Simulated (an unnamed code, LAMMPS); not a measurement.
# A frame of liquid (Cs,Na,Li)Cl from 1200 K, run at 600 K (74 atoms) in motion, part 2 of 2

How do the atoms of a frame of liquid (Cs,Na,Li)Cl from 1200 K, run at 600 K (74 atoms) move, and what local order do they keep?

unnamed code; Kohn-Sham DFT, PBE, PAW (set soft_2), plane waves.

The cell: 16 Cs, 5 Na, 16 Li and 37 Cl. The starting topology of bonds comes from the classical model. The cell was made at 1200 K but the dynamics is set to 600 K: the trajectory isn't one at 1200 K. The ion parameters were fitted for water, not for melts. Only the Γ point is sampled, in a cell whose shortest periodic width is 14 Å.

So far: Starting point; How the cell was made; Dynamics started at 600 K.

### 3. Dynamics started at 600 K (continued)

The trajectory, sampled:

```csv
time (fs),T (K),potential (meV/atom),conserved (meV/atom)
0.0,600,0.0,0.00
7.0,610,-1.2,0.00
15.0,636,-4.7,0.00
22.0,659,-7.6,-0.01
29.0,677,-10.1,0.00
37.0,738,-18.1,0.00
44.0,805,-27.4,-0.01
51.0,832,-31.8,-0.01
59.0,812,-30.9,-0.01
66.0,787,-29.4,0.00
73.0,789,-31.8,0.00
81.0,813,-37.7,-0.01
88.0,809,-40.1,-0.01
95.0,765,-37.3,-0.01
103.0,673,-28.4,0.00
110.0,623,-24.0,0.00
```

Mean square displacement from the first frame to the last: Cs 0.12 Å², Na 0.76 Å², Li 0.63 Å², Cl 0.48 Å².

Mean square displacement against time lag:

```csv
time lag (fs),Cl (Å²),Cs (Å²),Li (Å²),Na (Å²)
1.0,5.9e-5,1.3e-5,2.0e-4,8.2e-5
3.0,5.4e-4,1.1e-4,0.00184,7.4e-4
5.0,0.00149,3.2e-4,0.00512,0.00206
7.0,0.00293,6.2e-4,0.01000,0.00405
10.0,0.00599,0.00127,0.0202,0.00832
12.0,0.00864,0.00183,0.0289,0.0120
14.0,0.0118,0.00249,0.0389,0.0164
16.0,0.0154,0.00325,0.0501,0.0215
19.0,0.0217,0.00457,0.0690,0.0304
21.0,0.0264,0.00558,0.0828,0.0372
23.0,0.0317,0.00668,0.0972,0.0447
25.0,0.0374,0.00787,0.112,0.0529
28.0,0.0467,0.00984,0.136,0.0664
30.0,0.0535,0.0113,0.151,0.0762
32.0,0.0607,0.0128,0.167,0.0867
34.0,0.0683,0.0144,0.183,0.0978
37.0,0.0804,0.0169,0.207,0.116
39.0,0.0889,0.0187,0.223,0.128
41.0,0.0978,0.0206,0.239,0.141
43.0,0.107,0.0226,0.254,0.155
46.0,0.121,0.0257,0.276,0.177
48.0,0.131,0.0279,0.291,0.192
50.0,0.142,0.0302,0.305,0.208
52.0,0.152,0.0325,0.319,0.224
55.0,0.168,0.0362,0.340,0.249
```

Over the second half of 110 fs the temperature averages 768 K, falling from about 803 to 674 K (means over the first and last quarter of that half). The conserved energy stays within 0.018 meV/atom, peak to peak. From first frame to last Na has the largest mean square displacement, 0.76 Å² at the end; the farthest move is 1.25 Å. The mean temperature of 768 K lies well off the 600 K of the input, so the thermostat hasn't yet brought the run to equilibrium. The run spans 0.11 ps, too short for its means to be equilibrium values.

### 4. Structure statistics late in the run

The g(r) is a mean over the second half.

Density 2.24 g/cm³, 36.67 Å³ an atom.

Mean of 15 frames. Pair distribution functions g(r), in bins of 0.2 Å:

| r (Å) | total | Cl-Cl | Cl-Cs | Cl-Li | Cl-Na | Cs-Cs | Cs-Li |
| --- | --- | --- | --- | --- | --- | --- | --- |
| 2.00 | 0.21 | 0.00 | 0.00 | 0.95 | 0.00 | 0.00 | 0.00 |
| 2.20 | 1.23 | 0.00 | 0.00 | 5.71 | 0.00 | 0.00 | 0.00 |
| 2.40 | 1.42 | 0.00 | 0.00 | 6.37 | 0.52 | 0.00 | 0.00 |
| 2.60 | 1.18 | 0.00 | 0.00 | 3.34 | 6.71 | 0.00 | 0.00 |
| 2.80 | 0.56 | 0.00 | 0.01 | 1.04 | 4.61 | 0.00 | 0.00 |
| 3.00 | 0.35 | 0.00 | 0.09 | 0.57 | 1.27 | 0.00 | 0.00 |
| 3.20 | 0.73 | 0.18 | 1.86 | 0.25 | 1.20 | 0.00 | 0.14 |
| 3.40 | 1.22 | 0.86 | 3.29 | 0.29 | 0.68 | 0.00 | 0.12 |
| 3.60 | 1.39 | 1.66 | 2.74 | 0.42 | 0.96 | 0.00 | 0.28 |
| 3.80 | 1.29 | 1.99 | 1.52 | 0.41 | 0.86 | 0.27 | 1.42 |
| 4.00 | 1.37 | 2.15 | 1.50 | 0.61 | 0.85 | 0.93 | 1.00 |
| 4.20 | 1.05 | 1.48 | 0.98 | 0.62 | 0.90 | 0.35 | 1.68 |
| 4.40 | 1.17 | 1.18 | 0.63 | 1.21 | 0.88 | 1.29 | 1.94 |
| 4.60 | 1.06 | 1.17 | 0.93 | 0.83 | 0.26 | 1.57 | 1.68 |
| 4.80 | 1.06 | 1.60 | 0.25 | 0.86 | 0.54 | 2.83 | 1.66 |
| 5.00 | 0.92 | 1.10 | 0.52 | 0.88 | 0.57 | 1.97 | 1.18 |
| 5.20 | 0.86 | 0.73 | 0.77 | 1.01 | 0.55 | 1.59 | 1.17 |
| 5.40 | 0.90 | 0.76 | 0.75 | 1.15 | 0.65 | 1.69 | 1.12 |
| 5.60 | 0.93 | 0.63 | 0.47 | 1.37 | 1.17 | 1.42 | 1.55 |
| 5.80 | 1.00 | 0.76 | 0.86 | 1.38 | 1.04 | 0.20 | 0.85 |
| 6.00 | 1.04 | 0.81 | 1.29 | 1.20 | 0.93 | 1.00 | 0.55 |
| 6.20 | 1.01 | 0.93 | 1.35 | 0.97 | 1.38 | 0.75 | 0.84 |
| 6.40 | 0.86 | 0.87 | 0.91 | 0.88 | 1.26 | 0.35 | 0.59 |
| 6.60 | 0.86 | 0.85 | 0.92 | 0.95 | 0.85 | 0.43 | 0.46 |
| 6.80 | 1.11 | 1.02 | 1.27 | 1.11 | 1.27 | 1.39 | 0.72 |

### 5. Single point at the last frame

The last frame is solved again with fuller output, to read the electronic structure of a thermally displaced geometry.

input.yaml reads:

```yaml
crystal:
  lattice:
    - [13.9485, 0.0, 0.0]
    - [0.0, 13.9485, 0.0]
    - [0.0, 0.0, 13.9485]
  atoms:
    - { symbol: Cs, position: [0.41626, 0.44165, 0.81455] }
    - { symbol: Cs, position: [0.8566, 0.84738, 0.90233] }
    - { symbol: Cs, position: [0.7783, 0.06568, 0.42928] }
    - { symbol: Cs, position: [0.61169, 0.10424, 0.90025] }
    - { symbol: Cs, position: [0.99193, 0.14373, 0.00594] }
    - { symbol: Cs, position: [0.51995, 0.20915, 0.23319] }
    - { symbol: Cs, position: [0.19127, 0.591, 0.92379] }
    - { symbol: Cs, position: [0.57111, 0.62077, 0.06038] }
    - { symbol: Cs, position: [0.05072, 0.64365, 0.55853] }
    - { symbol: Cs, position: [0.98124, 0.87464, 0.25084] }
    - { symbol: Cs, position: [0.64576, 0.66391, 0.69136] }
    - { symbol: Cs, position: [0.78674, 0.63824, 0.38827] }
    - { symbol: Cs, position: [0.55321, 0.35243, 0.46512] }
    - { symbol: Cs, position: [0.85462, 0.45773, 0.93877] }
    - { symbol: Cs, position: [0.23641, 0.32782, 0.10168] }
    - { symbol: Cs, position: [0.06421, 0.93519, 0.58844] }
    - { symbol: Na, position: [0.48302, 0.83649, 0.41109] }
    - { symbol: Na, position: [0.83707, 0.47098, 0.20739] }
    - { symbol: Na, position: [0.85049, 0.28048, 0.63628] }
    - { symbol: Na, position: [0.33541, 0.85732, 0.77887] }
    - { symbol: Na, position: [0.2958, 0.19283, 0.65572] }
    - { symbol: Li, position: [0.8905, 0.2712, 0.27831] }
    - { symbol: Li, position: [0.49916, 0.85407, 0.89444] }
    - { symbol: Li, position: [0.06043, 0.36572, 0.74767] }
    - { symbol: Li, position: [0.34496, 0.04989, 0.42595] }
    - { symbol: Li, position: [0.32101, 0.06497, 0.02431] }
    - { symbol: Li, position: [0.23775, 0.68755, 0.25724] }
    - { symbol: Li, position: [0.67578, 0.9358, 0.64512] }
    - { symbol: Li, position: [0.16956, 0.8951, 0.02323] }
    - { symbol: Li, position: [0.68668, 0.93452, 0.16526] }
    - { symbol: Li, position: [0.48419, 0.00745, 0.59349] }
    - { symbol: Li, position: [0.1537, 0.2118, 0.33072] }
    - { symbol: Li, position: [0.2827, 0.41513, 0.43253] }
    - { symbol: Li, position: [0.39356, 0.87982, 0.15428] }
    - { symbol: Li, position: [0.97621, 0.39228, 0.43466] }
    - { symbol: Li, position: [0.42604, 0.59222, 0.30879] }
    - { symbol: Li, position: [0.27487, 0.65395, 0.50572] }
    - { symbol: Cl, position: [0.01137, 0.52996, 0.75545] }
    - { symbol: Cl, position: [0.33468, 0.38578, 0.59403] }
    - { symbol: Cl, position: [0.31958, 0.25952, 0.35192] }
    - { symbol: Cl, position: [0.79654, 0.31985, 0.12377] }
    - { symbol: Cl, position: [0.40212, 0.71433, 0.19652] }
    - { symbol: Cl, position: [0.70206, 0.87069, 0.31897] }
    - { symbol: Cl, position: [0.14749, 0.74253, 0.10294] }
    - { symbol: Cl, position: [0.38581, 0.94452, 0.30843] }
    - { symbol: Cl, position: [0.43395, 0.17108, 0.0256] }
    - { symbol: Cl, position: [0.33852, 0.92024, 0.96906] }
    - { symbol: Cl, position: [0.80696, 0.31707, 0.44424] }
    - { symbol: Cl, position: [0.20207, 0.30143, 0.82772] }
    - { symbol: Cl, position: [0.46597, 0.65751, 0.47744] }
    - { symbol: Cl, position: [0.5628, 0.87869, 0.05771] }
    - { symbol: Cl, position: [0.72958, 0.41549, 0.7097] }
    - { symbol: Cl, position: [0.3954, 0.03167, 0.72458] }
    - { symbol: Cl, position: [0.43209, 0.7169, 0.83867] }
    - { symbol: Cl, position: [0.25801, 0.54156, 0.35641] }
    - { symbol: Cl, position: [0.39072, 0.48116, 0.02939] }
    - { symbol: Cl, position: [0.55724, 0.86805, 0.57393] }
    - { symbol: Cl, position: [0.07532, 0.91782, 0.91009] }
    - { symbol: Cl, position: [0.25204, 0.08364, 0.53074] }
    - { symbol: Cl, position: [0.90362, 0.24287, 0.80617] }
    - { symbol: Cl, position: [0.62245, 0.8881, 0.8081] }
    - { symbol: Cl, position: [0.04025, 0.30475, 0.24419] }
    - { symbol: Cl, position: [0.51725, 0.1018, 0.49078] }
    - { symbol: Cl, position: [0.57543, 0.50083, 0.27844] }
    - { symbol: Cl, position: [0.73438, 0.08383, 0.66067] }
    - { symbol: Cl, position: [0.02993, 0.09471, 0.36898] }
    - { symbol: Cl, position: [0.21756, 0.76692, 0.40529] }
    - { symbol: Cl, position: [0.04322, 0.35424, 0.57874] }
    - { symbol: Cl, position: [0.83921, 0.6616, 0.11968] }
    - { symbol: Cl, position: [0.27146, 0.72072, 0.65685] }
    - { symbol: Cl, position: [0.85191, 0.851, 0.65443] }
    - { symbol: Cl, position: [0.19842, 0.00897, 0.1449] }
    - { symbol: Cl, position: [0.97364, 0.51471, 0.33445] }
    - { symbol: Cl, position: [0.78016, 0.04626, 0.12954] }
kpoints:
  mp_grid: { grid: [1, 1, 1] }
hamiltonian:
  xc: pbe
scf:
  occupations: { method: fixed }
output:
  forces: true
  stress: true
  populations: true
  dos:
    method: { smearing: { sigma: 0.1 } }
    de: 0.1
    projected: { site_lists: { Cl: [Cl], Cs: [Cs], Li: [Li], Na: [Na] } }
  eigenvalues: true
  write_density: true
  write_potential: true
  volumetric_format: npy
```

Run with:

```console
dft run input.yaml --threads 4 --pin off --max-ram 8192MiB --backend cpu --events-out ev --progress --plain --runs-dir out
```

Numbers of over 12 decimals in the logs are rounded to 6 here.

Output:

```text
[...]
Crystal: 74 atoms, lattice volume = 2713.829 Å³
Basis set: ecut = 420 eV, 52923 PW (Γ), exchange–correlation on 192×192×192 points (8 copies of the dense FFT grid, shifted against one another)
Bands: 322, of which v1, the nominal top of the filled ones, is band 248 counted from 1 (247 counted from 0)
Symmetry: 1 space group operations
[...]
k-points: 1
[...]
SCF iter   1: F=—  HF=-141508.121041 eV  |F-HF|=—  |Δ(HF+E_count)|=         —  Δρ=8.44e-4  dr2=1.04e-1  ethr=1.77e-3  ⟨swp⟩=5.0  Hψ=1045  notcnv=0  defer=68
[...]
SCF iter   8: F=-141508.053044 eV  HF=-141508.053044 eV  |F-HF|=8.73e-11  |Δ(HF+E_count)|=   1.19e-7  Δρ=5.09e-7  dr2=1.03e-8  ethr=2.02e-11  ⟨swp⟩=24.0  Hψ=3350  notcnv=0
SCF 1 converged in 8 iterations: F = -141508.053044 eV  dr2 = 1.03e-8
[...]
WARN: The input density's exchange-correlation potential varies sharply where the density is thin. Do not read a vacuum level from v_tot or v_xc, or from such a field of the output density. On a cell that repeats whose density bears no net charge and no dipole along the vacuum's axis use v_es (v_loc + v_h of the components); [...]
SCF converged after 8 iterations
Free energy (F): -141508.053044 eV
[...]
Internal energy: -141508.053044 eV  (E = F + TS)
E sigma→0 (E₀):  -141508.053044 eV
Fermi energy:    0.501173 eV
[...]
--- Forces (eV/Å), atoms counted from 1 ---
  atom   1  Cs     0.09369074    -0.15731611    -0.63368874
  atom   2  Cs    -0.23034428    -0.05649131    -0.01700655
  atom   3  Cs    -0.05821735    -0.00613086     0.10874697
  atom   4  Cs     0.35910144    -0.02879402    -0.33599371
  atom   5  Cs    -0.02263988    -0.11622284    -0.02140136
  atom   6  Cs     0.20990517    -0.16898801    -0.01600918
  atom   7  Cs     0.07764456     0.32357875    -0.15388309
  atom   8  Cs     0.12928300     0.30412217     0.10910821
  atom   9  Cs    -0.01334895    -0.20138410     0.12754965
  atom  10  Cs     0.25563030     0.07429510    -0.23858882
  atom  11  Cs    -0.27353889     0.14287834    -0.10737924
  atom  12  Cs    -0.68616459     0.38764625    -0.09487917
  atom  13  Cs    -0.01480556     0.08838217     0.57440512
  atom  14  Cs    -0.01771438    -0.07857522    -0.61823301
[...]
atom  73  Cl    -0.10707775     0.45300635     0.17568949
  atom  74  Cl     0.58275312     0.48334190    -0.26885665
  max |Σ_I F_I| component: 2.27e-5 eV/Å
--- Stress (GPa, compression-positive) ---
       -0.137880      -0.011631       0.178604
       -0.011631       0.363964       0.134700
        0.178604       0.134699       0.136740
  P = ⅓ Tr σ = 0.1209 GPa (1.209 kbar)
--- Band table (eV) ---
[...]
--- Löwdin populations: 74 sites ---
  site symbol       q [e]
     0     Cs      8.1505
     1     Cs      8.1586
     2     Cs      8.1658
[...]
73     Cl      7.7199
  spilling = 0.004860 (of n_electrons = 496.000000)
```

The job ended after 19 s (4 threads of Intel Xeon Platinum 8488C (Sapphire Rapids), shared host; peak memory 2.9 GiB).

The program notes that the exchange-correlation potential is rough where the density is thin.

Read from the output:

- free energy: -141508.0530 eV
- free energy per atom: -1912.2710 eV/atom
- SCF cycles: 8
- pressure: 0.1209 GPa
- r.m.s. force component: 0.3933 eV/Å
- longest force: 1.939 eV/Å
- Fermi energy: 0.5012 eV
- gap (highest filled to lowest empty level): 3.415 eV
- spilling of the projection: 0.00486

Length of the force by element:

```csv
element,coordination,atoms,mean length of the force (eV/Å),spread,least,most
Cl,all,37,0.604,0.333,0.0909,1.94
Cs,all,16,0.391,0.193,0.120,0.794
Li,all,16,0.762,0.378,0.177,1.33
Na,all,5,0.605,0.240,0.204,0.948
```

Löwdin charges by element (they lack the spilled electrons, 0.033 e an atom on average):

```csv
element,coordination,atoms,mean charge (e),spread,least,most
Cl,all,37,-0.701,0.0226,-0.753,-0.653
Cs,all,16,0.842,0.0083,0.829,0.856
Li,all,16,0.703,0.0118,0.681,0.718
Na,all,5,0.728,0.0097,0.712,0.740
```

Density of states as counts of states in windows of 1 eV (from the Fermi level), total and the larger projections:

| from (eV) | to (eV) | total | Cl p | Cs p |
| --- | --- | --- | --- | --- |
| -10 | -9 | 0.0 | 0.0 | 0.0 |
| -9 | -8 | 0.9 | 0.0 | 0.9 |
| -8 | -7 | 73.2 | 0.9 | 71.8 |
| -7 | -6 | 21.9 | 0.4 | 21.3 |
| -6 | -3 | 0.0 | 0.0 | 0.0 |
| -3 | -2 | 31.6 | 29.3 | 0.1 |
| -2 | -1 | 103.6 | 98.6 | 0.7 |
| -1 | 0 | 85.8 | 83.7 | 0.4 |
| 0 | 1 | 1.0 | 1.0 | 0.0 |
| 1 | 3 | 0.0 | 0.0 | 0.0 |
| 3 | 4 | 3.2 | 0.1 | 0.0 |
| 4 | 5 | 17.7 | 0.8 | 0.1 |

With fixed occupations the program's Fermi level is the highest filled level; weight inside the gap is the broadening of levels at its edges.

Between -26 and -10 eV lie 136 more states.

The stored curve holds about 454 of the 496 electrons; the rest, give or take the few that broadening carries across the Fermi level, lie in deeper levels below its range.

The levels nearest the highest filled one (over half full), pooled over k-points and spins:

```csv
level less the highest filled one (eV),occupation
-0.254,2
-0.232,2
-0.194,2
-0.138,2
-0.0636,2
0,2
3.42,0
4.00,0
4.26,0
4.46,0
4.54,0
4.64,0
```

Valence density in the ac plane at fractional y = 0.868, with atoms of Cs and Na and Li and Cl within 0.2 Å of it. It is the smooth field of the valence electrons, not physical close to the nuclei.

Ten steps, logarithmic in the rise over the least value, from '0' (0 e/Å³) to '9' (12 e/Å³), each cell a mean:
```
123322110123454321012222100000123443100
234543100012343211254110000001244444311
234542100001121101476222321101344444321
122321000000121000132245554211234443210
000000000004897200001355555310011221000
000000000005898300000235553210001110000
000000000001342000000012221100123432100
011100000000000000001111100001245554210
123321000000000000123443210001355554311
234432000000000000135555421000134443111
233331000000000000245555420000011111001
112110000000000000123443210000000000000
000000000000000000121111000000000000000
000000011100000013774100000100000000000
000000011100001113674100123432100000000
210000000000012221110001245555310000122
442100000000122321100001245455310012344
443100000000012221000000134543210013442
443100000000001110000000011221000013444
431000000000004651000000000000000001334
100000000000005762012232110000000000011
000000000000000110134555320000000000000
000001331001111100135545421000000000000
000112552012343210124555310000001110000
```
Columns run along a (13.9 Å), rows up along c (13.9 Å). Atoms in or near the plane, at fractional coordinates: Cs at (0.98, 0.25), Na at (0.34, 0.78), Li at (0.50, 0.89), Li at (0.39, 0.15), Cl at (0.70, 0.32), Cl at (0.56, 0.06), Cl at (0.56, 0.57).

Electrostatic potential energy in the ac plane at fractional y = 0.868, with atoms of Cs and Na and Li and Cl within 0.2 Å of it. With pseudopotentials it is smooth inside the atoms' cores, unlike the true potential.

Values in eV, 13 rows by 16 columns, each cell a mean:
```
  3  -4   1   3   3 -11   2   0  -2   5   7   5  -2 -17 -13   3
  1  -7   5   6   5   3   3  -9 -14  -3  -2   5  -6 -22 -19   1
  6   6   6   5  -4 -26  -4   4   4 -22 -27   4   4  -1   1   5
  5   5   5   5   1 -10   2   6   7   4   2   5   5  -5   1   6
 -2  -4   3   6   6   6   6   7  -1  -3   3   3   1 -32 -16   4
 -8 -12   1   6   7   7   7   5 -27 -28   3   5   6   2   4   3
  2   2   5   7   7   7   5   2  -1   1   7   6   6   6   5   4
  4   5   7   7   7   7   3 -18  -9   5   6   4   6   5   4   4
 -4   4   7   7   7   6   3   1   3   6 -12 -31  -2   5   1  -7
-21   0   6   7   7   6   4   6   6   7  -2 -13   3   5  -9 -22
-10   3   7   7   6  -1 -15   2   6   6   4   3   5   5  -1 -14
  4   5   4   5   6   1  -9   2  -8 -13   3   4   5   5   4   4
  6   4 -11  -5   5   1   5   5 -18 -24   4   6   4   3   3   5
```
Columns run along a (13.9 Å; values clipped at the 3rd and 97th percentile), rows up along c (13.9 Å). Atoms in or near the plane, at fractional coordinates: Cs at (0.98, 0.25), Na at (0.34, 0.78), Li at (0.50, 0.89), Li at (0.39, 0.15), Cl at (0.70, 0.32), Cl at (0.56, 0.06), Cl at (0.56, 0.57).

Mean Löwdin charges: Cl -0.70, Cs +0.84, Li +0.70, Na +0.73 e (they miss 0.49 % of the electrons, so they add up to more than the cell's charge).

The surroundings of Cl63, which bears the longest force, nearest first, numbered as they follow in the input and with coordinates relative to it.

```csv
atom,x,y,z,distance (Å),Löwdin charge (e),Fx,Fy,Fz (eV/Å)
Cl63,0.00,0.00,0.00,0.00,-0.70,0.20,1.22,-1.49
Li31,-0.46,-1.32,1.43,2.00,0.71,-0.36,-0.62,1.12
Li25,-2.40,-0.72,-0.90,2.67,0.71,0.95,-0.03,-0.92
Cl57,0.56,-3.26,1.16,3.51,-0.68,0.01,-0.37,-0.07
Cs13,0.50,3.50,-0.36,3.55,0.83,-0.01,0.09,0.57
Cl59,-3.70,-0.25,0.56,3.75,-0.71,-1.34,-0.35,0.20
Cs3,3.64,-0.50,-0.86,3.77,0.83,-0.06,-0.01,0.11
Cl53,-1.70,-0.98,3.26,3.81,-0.69,0.04,0.18,0.42
Cl45,-1.83,-2.19,-2.54,3.83,-0.68,-0.01,0.60,-0.36
Cl65,3.03,-0.25,2.37,3.85,-0.71,0.02,0.35,-0.05
Li28,2.21,-2.32,2.15,3.86,0.68,0.66,0.07,0.63
Cs6,0.04,1.50,-3.59,3.89,0.84,0.21,-0.17,-0.02
Na17,-0.48,-3.70,-1.11,3.89,0.73,0.22,-0.48,-0.16
```

### 6. Outcome

```json
{"mean temperature, second half": "767.8 K", "temperature swing, second half": "59.15 K", "mean pressure, second half": "0.2185 GPa", "slope of the conserved energy against time, by least squares": "-0.0601 meV/atom/ps", "free energy per atom": "-1912.2710 eV/atom", "pressure": "0.1209 GPa", "r.m.s. force component": "0.3933 eV/Å", "gap (highest filled to lowest empty level)": "3.415 eV", "wall time of the 2 DFT runs": "13 min"}
```

What this shows: Over the second half of 110 fs the temperature averages 768 K, falling from about 803 to 674 K (means over the first and last quarter of that half). The conserved energy stays within 0.018 meV/atom, peak to peak. The mean temperature of 768 K lies well off the 600 K of the input, so the thermostat hasn't yet brought the run to equilibrium. The run spans 0.11 ps, too short for its means to be equilibrium values. Between filled and empty levels lie 3.42 eV (at Γ alone); a semilocal functional tends to put such gaps too low. In a disordered cell it changes from sample to sample and from frame to frame.

Caveats: The pressure of a single frame lacks the kinetic term, about 0.29 GPa here.

[Logs are printed without paths, hosts, clocks, repeated set-up lines and the standing remarks that a program may print on its own settings, such as how far it seeks lower states.]

[Hosts, paths, dates, database ids (printed as entryN), source tags and the programs' standing remarks are cut or masked in the printed files.]
